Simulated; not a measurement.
# Simulated STM of Rh(100)-c(2x2)-H, hollow site

Wanted: filled- and empty-state images of Rh(100)-c(2x2)-H, hollow site.

Main program and level: unnamed code; plane-wave DFT, PBE, built-in PAW, in the first sound run; inputs show where later runs differ.

## Step 1: The structure

The cell holds 9 atoms: 8 Rh and 1 H. Its edges and angles: a = 3.800 Å, b = 3.800 Å, c = 23.200 Å, α = 90.0°, β = 90.0°, γ = 90.0°. Vacuum lies along c.

## Step 2: Relaxation

The structure is relaxed first, because levels and dipoles at a surface follow the positions of the outer atoms.

Contents of input.yaml:

```yaml
crystal:
  lattice:
    - [3.8, 0.0, 0.0]
    - [0.0, 3.8, 0.0]
    - [0.0, 0.0, 23.2]
  atoms:
    - { symbol: Rh, position: [0.0, 0.5, 0.3663793103] }
    - { symbol: Rh, position: [0.5, 0.0, 0.3663793103] }
    - { symbol: Rh, position: [0.0, 0.0, 0.4482758621] }
    - { symbol: Rh, position: [0.5, 0.5, 0.4482758621] }
    - { symbol: Rh, position: [0.0, 0.5, 0.5301724138] }
    - { symbol: Rh, position: [0.5, 0.0, 0.5301724138] }
    - { symbol: Rh, position: [0.0, 0.0, 0.6120689655] }
    - { symbol: Rh, position: [0.5, 0.5, 0.6120689655] }
    - { symbol: H, position: [0.5, 0.0, 0.6336206897] }
kpoints:
  mp_grid: { grid: [7, 7, 1] }
hamiltonian:
  xc: pbe
scf:
  occupations: { method: fermi_dirac, width: 0.1 }
  convergence: { dr2_threshold: 1.0e-08 }
efield:
  axis: 3
  dipole_correction: true
  ramp_position: 0.97
  ramp_width: 0.06
relax:
  f_tol: 0.015
  max_steps: 90
  constraints: [{ sites: [0, 1, 2, 3] }]
output:
  write_potential: true
  write_density: true
  volumetric_format: npy
```

Launch:

```console
$ dft run input.yaml --threads 4 --pin off --max-ram 6144MiB --backend cpu --events-out ev --progress --plain --runs-dir out
```

Numbers of over 12 decimals in the logs are rounded to 6 here.

Log:

```text
Engine: dft, aarch64-unknown-linux-gnu
Pseudopotentials: kind: paw
Pseudopotential: Rh, paw, valence charge 17, recommended cutoff 420 eV (normal), Rh.paw
Pseudopotential: H, paw, valence charge 1, recommended cutoff 420 eV (normal), H.paw
Functional definition: PBE
  parameter kappa = 0.804
  parameter beta = 0.066725
  exchange = pbe_x(kappa = kappa, mu = beta*pi^2/3)
  correlation = pbe_c(beta = beta)
Crystal: 9 atoms, lattice volume = 335.008 Å³
Basis set: ecut = 420 eV, 6533 PW (Γ), exchange–correlation on 54×54×320 points (8 copies of the dense FFT grid, shifted against one another)
Bands: 83, of which v1, the nominal top of the filled ones, is band 69 counted from 1 (68 counted from 0)
Symmetry: 8 space group operations
Space group: P4mm (ITA 99), of the structure as read, at distance tolerance 6.9e-5 Å
k-points: 10 of 49
Non-local potential: Rh, projectors of the file, l = 0: 3, l = 1: 2, l = 2: 2, l = 3: 1
Non-local potential: H, projectors of the file, l = 0: 2, l = 1: 1
PAW form: soft (Blöchl's): semilocal exchange-correlation on the pseudo side does not see the compensation charge
PAW one-centre angular grid: Rh, 590 points (default); XC on 64 Gauss nodes
PAW one-centre angular grid: H, 110 points (default); XC on 64 Gauss nodes
Initial density: superposition of atomic densities (neutral atoms: chi_scale 0, normalization atom), corrected by the library's trained network
Initial wavefunctions: pseudopotential atomic-orbital guess
Functional: x = pbe(κ = 0.804, μ = 0.219515), c = pbe(β = 0.066725)
SCF iter   1: F=—  HF=-51235.343512 eV  |F-HF|=—  |Δ(HF+E_count)|=         —  Δρ=1.03e-2  dr2=3.56e0  ethr=1.77e-3  p=-0.006 e·Å  D=-3.11e-3 V/Å  ΔV_dip=0.07 eV  dr2_dipole=1.12e0  V_vac-E_F(+/−)=4.76/4.69 eV  ⟨swp⟩=8.1  Hψ=3679  notcnv=0  defer=9
efield: sawtooth ramp at fractional position 0.9700 (set: `efield.ramp_position`, or a place that a band, a saddle search or an elastic batch's reference lends), width 0.0600; the density the first Hamiltonian is built on has a dipole p = -0.006 e·Å; the dipole correction subtracts the counter field D = -3.11e-3 V/Å, which shifts the + side's vacuum level by +0.07 eV against the − side's; the planar-averaged density in the ramp window peaks in size at 1.8e-5 e/Å³
preconditioner: auto → LDOS  [metal: Δε(μ)=0.013 eV  Ē_g=5.518 eV  σ=0.100 eV  W_gap=0.03  n_scr=72 (ndim 8)  ℏωp=17.3 eV  f_vac=0.602  D(μ)=13.55/eV (n_scr^D=122)  β→1.0]
SCF iter   2: F=—  HF=-51235.302275 eV  |F-HF|=—  |Δ(HF+E_count)|=   4.12e-2  Δρ=4.07e-3  dr2=4.59e-2  ethr=1.77e-3  p=-0.006 e·Å  D=-3.25e-3 V/Å  ΔV_dip=0.08 eV  dr2_dipole=3.12e-5  V_vac-E_F(+/−)=5.18/5.10 eV  ⟨swp⟩=2.2  Hψ=1009  notcnv=0  defer=17
SCF iter   3: F=—  HF=-51235.301985 eV  |F-HF|=—  |Δ(HF+E_count)|=   2.90e-4  Δρ=2.72e-3  dr2=2.83e-2  ethr=3.35e-5  p=-0.009 e·Å  D=-4.70e-3 V/Å  ΔV_dip=0.11 eV  dr2_dipole=2.64e-4  V_vac-E_F(+/−)=5.15/5.05 eV  ⟨swp⟩=3.6  Hψ=2023  notcnv=0  defer=17
SCF iter   4: F=—  HF=-51235.296306 eV  |F-HF|=—  |Δ(HF+E_count)|=   5.68e-3  Δρ=4.00e-4  dr2=7.47e-4  ethr=2.06e-5  p=-0.008 e·Å  D=-4.44e-3 V/Å  ΔV_dip=0.10 eV  dr2_dipole=2.92e-5  V_vac-E_F(+/−)=5.19/5.09 eV  ⟨swp⟩=2.0  Hψ=1251  notcnv=0  defer=17
SCF iter   5: F=—  HF=-51235.296338 eV  |F-HF|=—  |Δ(HF+E_count)|=   3.25e-5  Δρ=1.39e-4  dr2=1.58e-4  ethr=5.45e-7  p=-0.009 e·Å  D=-4.71e-3 V/Å  ΔV_dip=0.11 eV  dr2_dipole=1.31e-6  V_vac-E_F(+/−)=5.21/5.10 eV  ⟨swp⟩=3.3  Hψ=1648  notcnv=0  defer=17
SCF iter   6: F=—  HF=-51235.296375 eV  |F-HF|=—  |Δ(HF+E_count)|=   3.65e-5  Δρ=5.74e-5  dr2=1.57e-5  ethr=1.15e-7  p=-0.009 e·Å  D=-4.89e-3 V/Å  ΔV_dip=0.11 eV  dr2_dipole=2.96e-7  V_vac-E_F(+/−)=5.22/5.11 eV  ⟨swp⟩=2.4  Hψ=1166  notcnv=0  defer=17
SCF iter   7: F=—  HF=-51235.296368 eV  |F-HF|=—  |Δ(HF+E_count)|=   6.59e-6  Δρ=1.97e-5  dr2=1.89e-6  ethr=1.14e-8  p=-0.009 e·Å  D=-4.91e-3 V/Å  ΔV_dip=0.11 eV  dr2_dipole=7.40e-8  V_vac-E_F(+/−)=5.22/5.11 eV  ⟨swp⟩=2.0  Hψ=1176  notcnv=0  defer=17
SCF iter   8: F=—  HF=-51235.295432 eV  |F-HF|=—  |Δ(HF+E_count)|=   9.36e-4  Δρ=8.70e-6  dr2=2.33e-7  ethr=1.38e-9  p=-0.009 e·Å  D=-4.91e-3 V/Å  ΔV_dip=0.11 eV  dr2_dipole=4.57e-10  V_vac-E_F(+/−)=5.22/5.11 eV  ⟨swp⟩=2.0  Hψ=1201  notcnv=0  defer=17
SCF iter   9: F=—  HF=-51235.295432 eV  |F-HF|=—  |Δ(HF+E_count)|=   7.10e-7  Δρ=2.17e-6  dr2=1.88e-8  ethr=1.70e-10  p=-0.009 e·Å  D=-4.91e-3 V/Å  ΔV_dip=0.11 eV  dr2_dipole=4.59e-11  V_vac-E_F(+/−)=5.22/5.11 eV  ⟨swp⟩=2.8  Hψ=1332  notcnv=0  defer=17
SCF iter  10: F=-51235.295433 eV  HF=-51235.295433 eV  |F-HF|=3.28e-8  |Δ(HF+E_count)|=   9.33e-8  Δρ=7.27e-7  dr2=1.98e-9  ethr=7.30e-12  p=-0.009 e·Å  D=-4.91e-3 V/Å  ΔV_dip=0.11 eV  dr2_dipole=2.71e-11  V_vac-E_F(+/−)=5.22/5.11 eV  ⟨swp⟩=10.0  Hψ=5892  notcnv=0
SCF 1 converged in 10 iterations: F = -51235.295433 eV  dr2 = 1.98e-9
  greatest PAW one-centre occupation: 1.000 electrons in one spin orbital (limit 2), on the Rh atom at site 4 (counted from 0), in its partial waves of l = 0
relax step   1: F+E_penalty+E_count = -51235.29543256 eV  Δ(F+E_penalty+E_count) = +0.000e0 eV  max|allowed force component| = 1.695e-1 eV/Å  Δτ_max = 0.0000 Å  (10 SCF iters, accepted)
Initial density: handed on by an earlier stage of this run
Initial wavefunctions: those handed on with the density
iter 1 solved again at ethr=9.21e-5 eV; its pass at ethr=3.10e-3 eV (dr2=1.26e-1 eV) is discarded
SCF iter   1: F=—  HF=-51235.317205 eV  |F-HF|=—  |Δ(HF+E_count)|=         —  Δρ=4.52e-3  dr2=1.50e-1  ethr=9.21e-5  p=-0.009 e·Å  D=-4.91e-3 V/Å  ΔV_dip=0.11 eV  dr2_dipole=4.43e-2  V_vac-E_F(+/−)=5.23/5.11 eV  ⟨swp⟩=2.0  Hψ=2926  notcnv=0  defer=17
efield: sawtooth ramp at fractional position 0.9700 (set: `efield.ramp_position`, or a place that a band, a saddle search or an elastic batch's reference lends), width 0.0600; the density the first Hamiltonian is built on has a dipole p = -0.009 e·Å; the dipole correction subtracts the counter field D = -4.91e-3 V/Å, which shifts the + side's vacuum level by +0.11 eV against the − side's; the planar-averaged density in the ramp window peaks in size at 3.7e-6 e/Å³
eigensolver tolerance schedule calibrated: the retry pair's looser diagonalisation under-reported the residual by θ = 0.16 (0.11/decade); ethr = c·dr2/N_el runs at the constant in force after the calibration composes with the one it found (an armed cap, an earlier calibration), c = 9.0e-2
preconditioner: auto → LDOS  [metal: Δε(μ)=0.020 eV  Ē_g=5.548 eV  σ=0.100 eV  W_gap=0.05  n_scr=72 (ndim 8)  ℏωp=17.3 eV  f_vac=0.599  D(μ)=14.13/eV (n_scr^D=132)  β→1.0]
[...]
SCF iter   4: F=—  HF=-51235.311589 eV  |F-HF|=—  |Δ(HF+E_count)|=   1.33e-4  Δρ=6.90e-5  dr2=2.30e-5  ethr=5.26e-7  p=-0.011 e·Å  D=-6.06e-3 V/Å  ΔV_dip=0.14 eV  dr2_dipole=2.05e-7  V_vac-E_F(+/−)=5.26/5.12 eV  ⟨swp⟩=2.3  Hψ=1243  notcnv=0  defer=17
SCF iter   5: F=—  HF=-51235.311595 eV  |F-HF|=—  |Δ(HF+E_count)|=   5.63e-6  Δρ=2.72e-5  dr2=4.28e-6  ethr=1.68e-8  p=-0.011 e·Å  D=-6.10e-3 V/Å  ΔV_dip=0.14 eV  dr2_dipole=1.53e-7  V_vac-E_F(+/−)=5.26/5.12 eV  ⟨swp⟩=3.1  Hψ=1596  notcnv=0  defer=17
SCF iter   6: F=—  HF=-51235.310649 eV  |F-HF|=—  |Δ(HF+E_count)|=   9.46e-4  Δρ=1.25e-5  dr2=9.19e-7  ethr=3.12e-9  p=-0.011 e·Å  D=-6.11e-3 V/Å  ΔV_dip=0.14 eV  dr2_dipole=2.98e-8  V_vac-E_F(+/−)=5.26/5.12 eV  ⟨swp⟩=1.3  Hψ=822  notcnv=0  defer=17
SCF iter   7: F=—  HF=-51235.310649 eV  |F-HF|=—  |Δ(HF+E_count)|=   4.41e-7  Δρ=3.27e-6  dr2=5.29e-8  ethr=6.71e-10  p=-0.011 e·Å  D=-6.13e-3 V/Å  ΔV_dip=0.14 eV  dr2_dipole=1.82e-13  V_vac-E_F(+/−)=5.26/5.12 eV  ⟨swp⟩=1.5  Hψ=894  notcnv=0  defer=17
SCF iter   8: F=-51235.310650 eV  HF=-51235.310650 eV  |F-HF|=7.80e-8  |Δ(HF+E_count)|=   1.08e-7  Δρ=9.62e-7  dr2=2.48e-9  ethr=7.30e-12  p=-0.011 e·Å  D=-6.13e-3 V/Å  ΔV_dip=0.14 eV  dr2_dipole=3.52e-11  V_vac-E_F(+/−)=5.26/5.12 eV  ⟨swp⟩=10.5  Hψ=6115  notcnv=0
SCF 3 converged in 8 iterations: F = -51235.310650 eV  dr2 = 2.48e-9
relax step   3: F+E_penalty+E_count = -51235.31064968 eV  Δ(F+E_penalty+E_count) = -1.869e-3 eV  max|allowed force component| = 2.483e-2 eV/Å  Δτ_max = 0.0198 Å  (8 SCF iters, accepted)
SCF iter   1: F=—  HF=-51235.311637 eV  |F-HF|=—  |Δ(HF+E_count)|=         —  Δρ=1.37e-4  dr2=1.79e-4  ethr=1.36e-6  p=-0.011 e·Å  D=-6.13e-3 V/Å  ΔV_dip=0.14 eV  dr2_dipole=5.03e-5  V_vac-E_F(+/−)=5.26/5.12 eV  ⟨swp⟩=2.0  Hψ=1351  notcnv=0  defer=17
efield: sawtooth ramp at fractional position 0.9700 (set: `efield.ramp_position`, or a place that a band, a saddle search or an elastic batch's reference lends), width 0.0600; the density the first Hamiltonian is built on has a dipole p = -0.011 e·Å; the dipole correction subtracts the counter field D = -6.13e-3 V/Å, which shifts the + side's vacuum level by +0.14 eV against the − side's; the planar-averaged density in the ramp window peaks in size at 5.8e-6 e/Å³
preconditioner: auto → LDOS  [metal: Δε(μ)=0.011 eV  Ē_g=5.576 eV  σ=0.100 eV  W_gap=0.03  n_scr=72 (ndim 8)  ℏωp=17.3 eV  f_vac=0.600  D(μ)=14.16/eV (n_scr^D=132)  β→1.0]
SCF iter   2: F=—  HF=-51235.311645 eV  |F-HF|=—  |Δ(HF+E_count)|=   7.83e-6  Δρ=4.72e-5  dr2=9.08e-6  ethr=1.31e-7  p=-0.011 e·Å  D=-6.13e-3 V/Å  ΔV_dip=0.14 eV  dr2_dipole=1.34e-6  V_vac-E_F(+/−)=5.26/5.12 eV  ⟨swp⟩=1.7  Hψ=987  notcnv=0  defer=17
SCF iter   3: F=—  HF=-51235.310695 eV  |F-HF|=—  |Δ(HF+E_count)|=   9.50e-4  Δρ=3.56e-5  dr2=4.22e-6  ethr=6.63e-9  p=-0.011 e·Å  D=-6.13e-3 V/Å  ΔV_dip=0.14 eV  dr2_dipole=5.33e-8  V_vac-E_F(+/−)=5.26/5.12 eV  ⟨swp⟩=3.1  Hψ=1761  notcnv=0  defer=17
SCF iter   4: F=—  HF=-51235.310694 eV  |F-HF|=—  |Δ(HF+E_count)|=   8.46e-7  Δρ=5.49e-6  dr2=2.19e-7  ethr=3.08e-9  p=-0.011 e·Å  D=-6.13e-3 V/Å  ΔV_dip=0.14 eV  dr2_dipole=1.78e-9  V_vac-E_F(+/−)=5.26/5.12 eV  ⟨swp⟩=2.0  Hψ=1182  notcnv=0  defer=17
SCF iter   5: F=—  HF=-51235.310694 eV  |F-HF|=—  |Δ(HF+E_count)|=   9.16e-8  Δρ=2.14e-6  dr2=2.05e-8  ethr=1.60e-10  p=-0.011 e·Å  D=-6.13e-3 V/Å  ΔV_dip=0.14 eV  dr2_dipole=1.04e-10  V_vac-E_F(+/−)=5.26/5.12 eV  ⟨swp⟩=3.0  Hψ=1508  notcnv=0  defer=17
SCF iter   6: F=-51235.310694 eV  HF=-51235.310694 eV  |F-HF|=1.28e-8  |Δ(HF+E_count)|=   1.07e-7  Δρ=8.41e-7  dr2=4.28e-9  ethr=7.30e-12  p=-0.011 e·Å  D=-6.14e-3 V/Å  ΔV_dip=0.14 eV  dr2_dipole=8.76e-11  V_vac-E_F(+/−)=5.26/5.12 eV  ⟨swp⟩=9.2  Hψ=5514  notcnv=0
SCF 4 converged in 6 iterations: F = -51235.310694 eV  dr2 = 4.28e-9
relax step   4: F+E_penalty+E_count = -51235.31069399 eV  Δ(F+E_penalty+E_count) = -4.431e-5 eV  max|allowed force component| = 1.316e-3 eV/Å  Δτ_max = 0.0015 Å  (6 SCF iters, accepted)
NSCF: frozen V_eff on 10 k-points
the band table was solved once a step of the walk had ended and its energy, with any forces and stress, was formed, with the checks that follow a solve (4387 applications of the Hamiltonian). They found nothing against the state; the energy, forces and stress were not computed again (output.eigenvalues in the input reference)
WARN: The input density's exchange-correlation potential varies sharply where the density is thin. Do not read a vacuum level from v_tot or v_xc, or from such a field of the output density. On a cell that repeats whose density bears no net charge and no dipole along the vacuum's axis use v_es (v_loc + v_h of the components); under efield.dipole_correction with no amplitude use v_es + v_field, which holds any external [...]
SCF converged after 6 iterations
Free energy (F): -51235.310694 eV
Harris-Foulkes:  -51235.310694 eV  (|F-HF|=1.28e-8)
Internal energy: -51234.846748 eV  (E = F + TS)
E sigma→0 (E₀):  -51235.078721 eV
Entropy (-TS):   -0.463946 eV (-51.550 meV/atom)
Fermi energy:    3.932938 eV
Dipole field:    D = -0.006126 V/Å  (p = -0.011341 e·Å, saw-weighted, corrected)
Work function:   Φ+ = 5.2606 eV   Φ− = 5.1185 eV
Levels:          The Fermi level and band energies are counted from a zero that moves with the ramp; work functions are not
--- Per-component energies (eV) ---
  E_band       = -3145.576962
  E_kinetic    = 4593.130116
  E_local      = -219723.035029  (includes V_loc(G=0)·N_el)
  E_nonlocal   = 2846.587412
  E_hartree    = 106771.541149
  E_xc         = -1777.349986
  E_vxc        = -2230.673714  (∫ρ·V_xc dr)
  E_paw        = -28699.034739  (= ΣΔE_a)
  E_vpaw       = -2174.495267  (= ΣTr[D̂ρ^β])
  E_aug_tail   = 0.005958  (compensation charges beyond the density's cutoff)
  E_efield     = 0.000035  (sawtooth field / dipole correction)
  E_vefield    = -0.175807  (∫n·V_field dr)
  E_ewald      = 84753.308336
  E_smearing   = -0.463946  (= −TS)
  E_closure    = 0.000000  (closes the sum)
  Σ components = -51235.310694   (vs F -51235.310694, Δ=0.00e0)
--- Forces (eV/Å), atoms counted from 1 ---
  atom   1  Rh     0.00000000     0.00000000     0.28536915
  atom   2  Rh     0.00000000     0.00000000     0.24652858
  atom   3  Rh    -0.00000000     0.00000000    -0.26623633
  atom   4  Rh    -0.00000000     0.00000000    -0.26623633
  atom   5  Rh     0.00000000     0.00000000     0.00011961
  atom   6  Rh     0.00000000    -0.00000000     0.00131610
  atom   7  Rh     0.00000000     0.00000000    -0.00038396
  atom   8  Rh    -0.00000000     0.00000000    -0.00038396
  atom   9  H     -0.00000000    -0.00000000    -0.00010525
  max |Σ_I F_I| component: 1.24e-5 eV/Å
--- Band table (eV; the first three rows and the last of 10) ---
  k-point 0: bands = [... 65 lower, 4.1056, 4.1950, 4.3291, 4.4004, 4.5545, 4.6676, 4.6676, 4.9555, ... 10 higher]
  k-point 1: bands = [... 65 lower, 3.7971, 4.0394, 4.1476, 4.2998, 4.3244, 4.3684, 4.6283, 4.6513, ... 10 higher]
  k-point 2: bands = [... 65 lower, 3.6041, 3.6265, 3.6845, 3.8677, 3.8909, 3.9615, 4.1875, 4.6011, ... 10 higher]
  k-point 9: bands = [... 65 lower, 3.8861, 3.9406, 3.9829, 4.1864, 4.1879, 4.2617, 4.4363, 4.4477, ... 10 higher]
--- Relaxed structure (4 steps of the walk, 4 accepted, 0 SCFs on fresh bases) ---
  F+E_penalty+E_count = -51235.31069399 eV   max|allowed force component| = 1.316e-3 eV/Å
  atoms:
    - { symbol: Rh, position: [0.0, 0.500000, 0.366379] }
    - { symbol: Rh, position: [0.500000, 0.0, 0.366379] }
    - { symbol: Rh, position: [0.0, 0.0, 0.4482758621] }
    - { symbol: Rh, position: [0.500000, 0.500000, 0.4482758621] }
    - { symbol: Rh, position: [1.5894736760880862e-18, 0.500000, 0.531512] }
    - { symbol: Rh, position: [0.500000, 0, 0.531471] }
    - { symbol: Rh, position: [1.5309557984944717e-18, 0, 0.613360] }
    - { symbol: Rh, position: [0.500000, 0.500000, 0.613360] }
    - { symbol: H, position: [0.500000, 0, 0.639254] }
```

The job ended after 29 s (4 threads of Arm Neoverse V1, shared host; peak memory 0.9 GiB; 1.9 min of CPU time).

Relaxation path:

```csv
step,energy less that of the first step (eV),largest force component (eV/Å)
1,0.0000,0.1695
2,-0.0133,0.0992
3,-0.0152,0.0248
4,-0.0153,0.0013
```

The run keeps the 8 symmetry operations that it works with, so distortions that break them were not tested.

The atoms that moved most (Å):

```csv
atom,dx,dy,dz,length
H9,0.000,0.000,0.131,0.131
Rh5,0.000,0.000,0.031,0.031
Rh6,0.000,0.000,0.030,0.030
Rh8,0.000,0.000,0.030,0.030
Rh7,0.000,0.000,0.030,0.030
```

This step gave:

| Item | Value |
| --- | --- |
| energy at zero smearing | -51235.0787 eV |
| work function, upper face | 5.261 eV |
| work function, lower face | 5.118 eV |
| dipole along the normal | -0.01134 e·Å |
| step between the vacuum levels | 0.1422 eV |

The relaxation took 4 steps and lowered the energy by 0.015 eV; the largest force on the free atoms ends at 0.0013 eV/Å.

The work function of the upper face is 5.26 eV.

(Part 1 of 3 ends here.)

[Logs are printed without paths, hosts, clocks, repeated set-up lines and the standing remarks that a program may print on its own settings, such as how far it seeks lower states.]

[Hosts, paths, dates, database ids (printed as entryN), source tags and the programs' standing remarks are cut or masked in the printed files.]
